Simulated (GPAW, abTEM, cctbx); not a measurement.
# VPt3: the scripts behind a bonding study

Short scripts, each with its output. The structure was built from the Cu3Au structure type, with a starting volume within about 10 % of a database entry's, and then relaxed; it need not be the stable form.

**1. Build the all-electron density and subtract free atoms**

```text
cell
1.0
     3.917900320    0.000000000    0.000000000
     0.000000000    3.917900320    0.000000000
     0.000000000    0.000000000    3.917900320
Pt V
3 1
Direct
0.000000000 0.500000000 0.500000000
0.500000000 0.000000000 0.500000000
0.500000000 0.500000000 0.000000000
0.000000000 0.000000000 0.000000000
```

```python
import numpy as np
from ase.io import read
from ase.units import Bohr
from gpaw import GPAW, PW, FermiDirac
from gpaw.calculator import GPAW as OldGPAW
from gpaw.mpi import serial_comm, world
from scipy.special import erfc
from scipy.spatial import cKDTree

atoms = read("cell.vasp")
atoms.set_initial_magnetic_moments([0, 0, 0, 2])
atoms.calc = GPAW(mode=PW(450), xc="PBE", kpts={"size": (6, 6, 6), "gamma": True},
                 occupations=FermiDirac(0.1), maxiter=120, symmetry={"tolerance": 1e-5}, txt="scf.txt")
atoms.get_potential_energy()
rho = atoms.calc.get_all_electron_density(gridrefinement=2)
moments = atoms.get_magnetic_moments() if atoms.calc.get_number_of_spins() == 2 else np.zeros(len(atoms))
total = atoms.get_magnetic_moment() if moments.any() else 0.0
if world.rank == 0:
    free = OldGPAW(mode=PW(450), xc="PBE", txt=None, communicator=serial_comm)
    neutral = atoms.copy()
    neutral.set_initial_magnetic_moments(None)
    free.initialize(neutral)
    free.set_positions(neutral)
    drho = rho - free.get_all_electron_density(gridrefinement=2)
    # GPAW starts from confined atoms: exchange their smooth part for that of the datasets' free atoms
    h = np.stack(np.meshgrid(*[np.fft.fftfreq(n, 1 / n) for n in drho.shape], indexing="ij"), -1)
    gabs = np.linalg.norm(h @ atoms.cell.reciprocal(), axis=-1)
    tails = np.fft.fftn(free.get_pseudo_density(gridrefinement=2))
    g, form, v0 = np.linspace(0, gabs.max(), 1500), {}, 0
    for e in set(atoms.symbols):
        idx = atoms.symbols.search(e)
        d = free.setups[idx[0]].data
        r, w = d.rgd.r_g * Bohr, d.rgd.r_g**2 * d.rgd.dr_g
        j0 = np.sinc(2 * g[:, None] * r)
        smooth = sum(f * p**2 for f, p in zip(d.f_j, d.phit_jg)) + np.sqrt(4 * np.pi) * d.nct_g
        full = sum(f * p**2 for f, p in zip(d.f_j, d.phi_jg)) + np.sqrt(4 * np.pi) * d.nc_g
        phase = sum(np.exp(-2j * np.pi * h @ s) for s in atoms.get_scaled_positions()[idx])
        tails -= np.interp(gabs, g, j0 @ (smooth * w)) * phase * drho.size / atoms.get_volume()
        form[e] = j0 @ (full * w)
        v0 += 2 * np.pi / 3 * 14.3996 * (full * w * r**2).sum() * len(idx)  # V A^3
    tails *= 0.5 * erfc((gabs - 1.8) / 0.25)  # the tails differ at long wavelengths alone
    drho += np.fft.ifftn(tails).real  # crystal minus superposed spherical free atoms
    np.save("drho.npy", drho)
    dv = atoms.get_volume() / drho.size
    print("grid", drho.shape, " electrons %.3f" % (rho.sum() * dv), " moved by bonding %.3f e" % (abs(drho).sum() * dv / 2))
    pts = np.indices(drho.shape).reshape(3, -1).T / drho.shape @ atoms.cell
    shifts = (np.indices((3, 3, 3)).reshape(3, -1).T - 1) @ atoms.cell
    images = (atoms.positions[None] + shifts[:, None]).reshape(-1, 3)
    dist, idx = cKDTree(images).query(pts, k=4)
    out = drho.ravel()[dist[:, 0] > 0.5]
    print("deformation density beyond 0.5 A of the nuclei: max %.3f, min %.3f e/A^3" % (out.max(), out.min()))
    tie = dist < dist[:, :1] + 1e-4
    q = -np.bincount((idx % len(atoms))[tie], (drho.ravel()[:, None] / tie.sum(1, keepdims=True) * tie)[tie], len(atoms)) * dv
    print("atom        x       y       z   Voronoi charge  moment")
    for a, s, c, m in zip(atoms, atoms.get_scaled_positions(), q, moments):
        print("%-2s%-3d %7.4f %7.4f %7.4f %10.3f %10.2f" % (a.symbol, a.index + 1, *s, c, m))
    np.savez("free.npz", g=g, **form)
    print("mean inner potential of superposed free atoms %.3f V" % (v0 / atoms.get_volume()))
    print("total magnetic moment %.3f muB" % total)
```

```console
$ OMP_NUM_THREADS=1 mpirun -n 4 gpaw python run.py > gpaw.log
```

```text
grid (40, 40, 40)  electrons 257.000  moved by bonding 1.052 e
deformation density beyond 0.5 A of the nuclei: max 0.054, min -0.221 e/A^3
atom        x       y       z   Voronoi charge  moment
Pt1    0.0000  0.5000  0.5000      0.042      -0.08
Pt2    0.5000  0.0000  0.5000      0.042      -0.08
Pt3    0.5000  0.5000  0.0000      0.042      -0.08
V 4    0.0000  0.0000  0.0000     -0.126       1.41
mean inner potential of superposed free atoms 32.181 V
total magnetic moment 1.335 muB
```

Time: 30 s on 4 cores of Arm Neoverse N1 (shared host), peak memory 0.76 GiB.

**2. Fourier-transform the difference**

```python
from cctbx import adptbx, crystal, miller, xray
from cctbx.eltbx import tiny_pse
import numpy as np

cs = crystal.symmetry(unit_cell=(3.9179, 3.9179, 3.9179, 90, 90, 90), space_group_symbol='Hall: -P 4 2 3')  # Pm-3m
atoms = [  # label, site, U (iso, or U11 U22 U33 U12 U13 U23 in A^2), occupancy
    ("Pt1", (0, 0.5, 0.5), 0.0000, 1),
    ("V1", (0, 0, 0), 0.0000, 1),
]
xs = xray.structure(crystal_symmetry=cs)
for label, site, u, occ in atoms:
    u = adptbx.u_cif_as_u_star(cs.unit_cell(), u) if isinstance(u, tuple) else u
    xs.add_scatterer(xray.scatterer(label, site=site, u=u, occupancy=occ))
xs.scattering_type_registry(table="wk1995")
drho = np.load("drho.npy")
T = np.array([[1, 0, 0], [0, 1, 0], [0, 0, 1]])  # conventional axes in terms of the primitive ones
dF = np.fft.ifftn(drho) * 60.13955  # electrons a conventional cell, indexed by primitive hkl
ms = miller.build_set(cs, anomalous_flag=False, d_min=0.9).sort("resolution")
iam = ms.structure_factors_from_scatterers(xs, algorithm="direct").f_calc()
p1 = xs.expand_to_p1()
z = np.array([tiny_pse.table(sc.scattering_type).atomic_number() for sc in p1.scatterers()])
x = np.array(p1.sites_frac())
free = np.load("free.npz")
print("static structure factors of the conventional cell: F in electrons, V (Mott-Bethe) in volts")
print("   h  k  l      d  |F| table  |F| free   |F| DFT   change   |V| free  |V| DFT  change %")
for h, d, table in list(zip(ms.indices(), ms.d_spacings().data(), iam.data()))[:16]:
    df = dF[tuple(np.rint(np.linalg.solve(T, h)).astype(int))]
    phase = np.exp(2j * np.pi * x @ h)
    f = sum(np.interp(1 / d, free["g"], free[sc.scattering_type]) * p for sc, p in zip(p1.scatterers(), phase))
    fz = (z * phase).sum()
    c = 14.3996 * d * d / (np.pi * cs.unit_cell().volume())
    v0, v1 = abs(fz - f) * c, abs(fz - f - df) * c
    print("%4d%3d%3d %7.4f %9.3f %9.3f %9.3f %8.3f %9.3f %8.3f %8s" % (h + (d, abs(table), abs(f), abs(f + df), abs(f + df) - abs(f), v0, v1, "%.1f" % (100 * (v1 / v0 - 1)) if v0 > 0.02 else "-")))
```

```console
$ python run.py
```

```text
static structure factors of the conventional cell: F in electrons, V (Mott-Bethe) in volts
   h  k  l      d  |F| table  |F| free   |F| DFT   change   |V| free  |V| DFT  change %
   0  1  0  3.9179    52.651    52.579    52.401   -0.178     2.833    3.041      7.4
   0  1  1  2.7704    50.229    50.246    50.149   -0.097     2.781    2.837      2.0
   1  1  1  2.2620   210.126   209.931   209.317   -0.614    18.355   18.595      1.3
   0  2  0  1.9589   201.094   200.867   200.312   -0.555    16.417   16.580      1.0
   0  2  1  1.7521    45.239    45.212    45.182   -0.030     2.290    2.297      0.3
   1  2  1  1.5995    44.029    43.982    43.933   -0.049     2.148    2.158      0.4
   0  2  2  1.3852   175.639   175.464   175.469    0.006    11.924   11.923     -0.0
   0  3  0  1.3060    41.064    41.019    41.043    0.024     1.817    1.814     -0.2
   1  2  2  1.3060    41.064    41.019    41.037    0.017     1.817    1.815     -0.1
   0  3  1  1.2389    40.232    40.197    40.258    0.062     1.732    1.725     -0.4
   1  3  1  1.1813   162.543   162.522   162.650    0.129    10.048   10.034     -0.1
   2  2  2  1.1310   158.882   158.900   158.981    0.081     9.564    9.556     -0.1
   0  3  2  1.0866    38.061    38.045    38.106    0.061     1.526    1.520     -0.4
   1  3  2  1.0471    37.423    37.408    37.468    0.059     1.470    1.465     -0.3
   0  4  0  0.9795   146.710   146.782   146.992    0.210     8.059    8.044     -0.2
   2  3  2  0.9502    35.696    35.674    35.718    0.044     1.330    1.327     -0.2
```

Time: 0.44 s on 1 core of Arm Neoverse N1 (shared host), peak memory 0.07 GiB.

**3. Rock the beam across one reflection**

```python
import abtem
import numpy as np
from ase.build import make_supercell
from ase.io import read

abtem.config.set({"dask.lazy": False, "fft": "fftw", "diagnostics.progress_bar": False})
M = [[0, 0, -1], [-1, 1, 0], [1, 1, 0]]  # rows: x, y and beam direction in the primitive cell's axes
unit = make_supercell(read("cell.vasp"), M)
unit.set_cell(list(unit.cell.lengths()) + [90, 90, 90], scale_atoms=True)
unit.positions[:, 2] += 0.6926  # keeps atomic planes off the slice boundaries
unit.wrap()
slab = unit * (1, 1, 88)
print(slab.get_chemical_formula(), "| box %.2f x %.2f x %.2f A" % tuple(slab.cell.lengths()))

# change of the potential by bonding, from the DFT deformation density (Poisson's equation term by term)
drho = np.load("drho.npy")
prim = read("cell.vasp")
h = np.stack(np.meshgrid(*[np.fft.fftfreq(n, 1 / n) for n in drho.shape], indexing="ij"), -1).reshape(-1, 3).astype(int)
g2 = ((h @ prim.cell.reciprocal()) ** 2).sum(1)
keep = (g2 > 0) & (g2 < 2.5**2)
shape = (88, 124, 32)
vg = np.zeros(shape, complex)
hm = h[keep] @ np.array(M).T
move = np.exp(-2j * np.pi * hm[:, 2] * (0.6926 / unit.cell[2, 2] - 0.5 / shape[2]))  # the same shift, sampled at mid-points
vg[tuple(hm.T % np.array(shape)[:, None])] = -14.3996 / np.pi * (np.fft.fftn(drho).ravel() / drho.size)[keep] / g2[keep] * move
dV = np.fft.ifftn(vg).real * vg.size
dV = dV.reshape(88, 124, 4, 8).mean(3) * unit.cell[2, 2] / 4  # V A, projected in each slice
dV = np.tile(dV.transpose(2, 0, 1), (88, 1, 1))


def build(atoms):
    p = abtem.Potential(atoms, gpts=(88, 124), slice_thickness=[slab.cell[2, 2] / 352] * 352,
                        parametrization="lobato", projection="infinite", exit_planes=88).build()
    p.array[:] += BONDING * dV
    return p


def potentials():
    yield build(slab)  # atoms at rest


for label, BONDING in (("IAM", 0.0), ("DFT", 1.0)):
    print("=====", label)
    potential = build(slab)
    print("grid", potential.gpts, "slices", potential.num_slices)
    thickness = potential.exit_thicknesses
    h = np.array(M) @ np.linalg.solve(np.array([[1, 0, 0], [0, 1, 0], [0, 0, 1]]), [0, 0, 1])
    ix, iy = round(h[0]) * 1, round(h[1]) * 1
    gxy = h[:2] / unit.cell.lengths()[:2]
    along = gxy / np.hypot(*gxy)
    across = np.array([-along[1], along[0]])
    bragg = 500 * abtem.PlaneWave(energy=300000).wavelength * np.hypot(*gxy)
    print("Bragg angle %.3f mrad; beam tilted 37 mrad off the zone axis across the row" % bragg)
    print("dark-field intensity of 0 0 1 against tilt along the row, in Bragg angles")
    print("  t (A)" + "".join("%8.2f" % s for s in [0.2, 0.4, 0.6, 0.8, 1.0, 1.2, 1.4, 1.6, 1.8, 2.0, 2.2, 2.4, 2.6]))
    rows = []
    row = [(n * ix, n * iy) for n in range(-8, 9)]
    for s in [0.2, 0.4, 0.6, 0.8, 1.0, 1.2, 1.4, 1.6, 1.8, 2.0, 2.2, 2.4, 2.6]:
        tilt = -s * bragg * along + 37 * across
        dp = abtem.PlaneWave(energy=300000, tilt=tuple(tilt)).multislice(potential).diffraction_patterns(max_angle="valid").array
        rows.append(dp[:, dp.shape[1] // 2 + ix, dp.shape[2] // 2 + iy])
        if s == 1.0:
            cx, cy = dp.shape[1] // 2, dp.shape[2] // 2
            share = sum(dp[:, cx + i, cy + j] for i, j in row if abs(i) < cx and abs(j) < cy) / dp.sum(axis=(1, 2))
            total = dp.sum(axis=(1, 2))
    for t, a in list(zip(thickness, np.array(rows).T))[1:]:
        print("%7.1f" % t + "".join("%8.4f" % v for v in a))
    print("at the Bragg tilt, share in the row:", share[1:].round(3).tolist(), "total:", total[1:].round(3).tolist())
```

```console
$ python run.py
```

```text
Pt528V176 | box 3.92 x 5.54 x 487.59 A
===== IAM
grid (88, 124) slices 352
Bragg angle 2.513 mrad; beam tilted 37 mrad off the zone axis across the row
dark-field intensity of 0 0 1 against tilt along the row, in Bragg angles
  t (A)    0.20    0.40    0.60    0.80    1.00    1.20    1.40    1.60    1.80    2.00    2.20    2.40    2.60
  121.9  0.0128  0.0137  0.0140  0.0140  0.0139  0.0138  0.0135  0.0130  0.0121  0.0109  0.0097  0.0083  0.0068
  243.8  0.0051  0.0107  0.0250  0.0418  0.0499  0.0401  0.0233  0.0101  0.0052  0.0027  0.0014  0.0081  0.0191
  365.7  0.0083  0.0023  0.0218  0.0357  0.0462  0.0358  0.0204  0.0016  0.0101  0.0158  0.0020  0.0209  0.0409
  487.6  0.0211  0.0559  0.0676  0.0610  0.0653  0.0591  0.0670  0.0526  0.0208  0.0563  0.0043  0.0158  0.0336
at the Bragg tilt, share in the row: [0.4449999928474426, 0.28600001335144043, 0.24400000274181366, 0.27799999713897705] total: [0.9800000190734863, 0.9679999947547913, 0.9520000219345093, 0.9419999718666077]
===== DFT
grid (88, 124) slices 352
Bragg angle 2.513 mrad; beam tilted 37 mrad off the zone axis across the row
dark-field intensity of 0 0 1 against tilt along the row, in Bragg angles
  t (A)    0.20    0.40    0.60    0.80    1.00    1.20    1.40    1.60    1.80    2.00    2.20    2.40    2.60
  121.9  0.0139  0.0148  0.0153  0.0153  0.0153  0.0151  0.0148  0.0142  0.0131  0.0117  0.0103  0.0088  0.0071
  243.8  0.0069  0.0125  0.0268  0.0434  0.0515  0.0417  0.0250  0.0119  0.0071  0.0038  0.0016  0.0089  0.0216
  365.7  0.0089  0.0029  0.0241  0.0391  0.0505  0.0393  0.0228  0.0023  0.0108  0.0167  0.0031  0.0238  0.0448
  487.6  0.0244  0.0610  0.0695  0.0608  0.0670  0.0589  0.0690  0.0576  0.0240  0.0627  0.0050  0.0170  0.0378
at the Bragg tilt, share in the row: [0.44200000166893005, 0.2849999964237213, 0.23899999260902405, 0.2800000011920929] total: [0.9800000190734863, 0.9670000076293945, 0.9520000219345093, 0.9419999718666077]
```

Time: 31 s.

**4. Get the inner potential from a slab**

```python
import numpy as np
from ase.io import read
from ase.units import Bohr
from gpaw import GPAW, PW, FermiDirac
from gpaw.calculator import GPAW as OldGPAW
from gpaw.mpi import serial_comm, world
from scipy.special import erfc
from ase.build import make_supercell

M = [[0, -1, 0], [1, 0, 0], [0, 0, 1]]  # rows: x, y and surface normal in the primitive cell's axes
unit = make_supercell(read("cell.vasp"), M)
unit.set_cell(list(unit.cell.lengths()) + [90, 90, 90], scale_atoms=True)
unit.positions[:, 2] -= 0.9800
unit.wrap()
atoms = unit * (1, 1, 3)
thickness = atoms.cell[2, 2]
atoms.center(vacuum=6, axis=2)
atoms.pbc = (True, True, False)
atoms.set_initial_magnetic_moments([{'V': 2}.get(e, 0) for e in atoms.symbols])
atoms.calc = GPAW(mode=PW(450), xc="PBE", kpts={"size": (5, 5, 1), "gamma": True},
                 occupations=FermiDirac(0.1), maxiter=120, symmetry={"tolerance": 1e-5}, poissonsolver={"dipolelayer": "xy"}, txt="slab.txt")
atoms.get_potential_energy()
rho = atoms.calc.get_all_electron_density(gridrefinement=2)
v = atoms.calc.get_electrostatic_potential().mean(axis=(0, 1))
ef = atoms.calc.get_fermi_level()
if world.rank == 0:
    free = OldGPAW(mode=PW(450), xc="PBE", txt=None, communicator=serial_comm)
    neutral = atoms.copy()
    neutral.set_initial_magnetic_moments(None)
    free.initialize(neutral)
    free.set_positions(neutral)
    drho = rho - free.get_all_electron_density(gridrefinement=2)
    # GPAW starts from confined atoms: exchange their smooth part for that of the datasets' free atoms
    h = np.stack(np.meshgrid(*[np.fft.fftfreq(n, 1 / n) for n in drho.shape], indexing="ij"), -1)
    gabs = np.linalg.norm(h @ atoms.cell.reciprocal(), axis=-1)
    tails = np.fft.fftn(free.get_pseudo_density(gridrefinement=2))
    g, form, v0 = np.linspace(0, gabs.max(), 1500), {}, 0
    for e in set(atoms.symbols):
        idx = atoms.symbols.search(e)
        d = free.setups[idx[0]].data
        r, w = d.rgd.r_g * Bohr, d.rgd.r_g**2 * d.rgd.dr_g
        j0 = np.sinc(2 * g[:, None] * r)
        smooth = sum(f * p**2 for f, p in zip(d.f_j, d.phit_jg)) + np.sqrt(4 * np.pi) * d.nct_g
        full = sum(f * p**2 for f, p in zip(d.f_j, d.phi_jg)) + np.sqrt(4 * np.pi) * d.nc_g
        phase = sum(np.exp(-2j * np.pi * h @ s) for s in atoms.get_scaled_positions()[idx])
        tails -= np.interp(gabs, g, j0 @ (smooth * w)) * phase * drho.size / atoms.get_volume()
        form[e] = j0 @ (full * w)
        v0 += 2 * np.pi / 3 * 14.3996 * (full * w * r**2).sum() * len(idx)  # V A^3
    tails *= 0.5 * erfc((gabs - 1.8) / 0.25)  # the tails differ at long wavelengths alone
    drho += np.fft.ifftn(tails).real  # crystal minus superposed spherical free atoms
    n = drho.mean(axis=(0, 1))
    dz = atoms.cell[2, 2] / len(n)
    dV = 180.951 * np.cumsum(np.cumsum(n)) * dz**2  # V; d2V/dz2 = e n / eps0, zero in the vacuum below
    step = dV[-1]
    print(atoms.get_chemical_formula(), "| slab of %.3f A, cell height %.2f A" % (thickness, atoms.cell[2, 2]))
    print("vacuum step across the slab %.3f V" % step)
    print("Fermi level below the vacuum: %.2f eV (bottom), %.2f eV (top)" % (v[3] - ef, v[-4] - ef))
    inside = np.arange(len(n)) * dz
    ramp = np.clip((inside - atoms.cell[2, 2] / 2) / thickness + 0.5, 0, 1) * step
    print("change of the mean inner potential by bonding %.3f V" % ((dV - ramp).sum() * dz / thickness))
    np.save("profile.npy", np.c_[inside, n, dV])
```

```console
$ OMP_NUM_THREADS=1 mpirun -n 4 gpaw python run.py > gpaw.log
```

```text
Pt9V3 | slab of 11.754 A, cell height 21.79 A
vacuum step across the slab 0.412 V
Fermi level below the vacuum: 5.19 eV (bottom), 4.82 eV (top)
change of the mean inner potential by bonding -1.426 V
```

Time: 7.7 min.

[Outputs are excerpts: Python notices, other lines and further rows are left out; steps that failed or that the build refused (PBEsol, TPSS) are not shown.]

[Logs are printed without paths, hosts, clocks, repeated set-up lines and the standing remarks that a program may print on its own settings, such as how far it seeks lower states.]
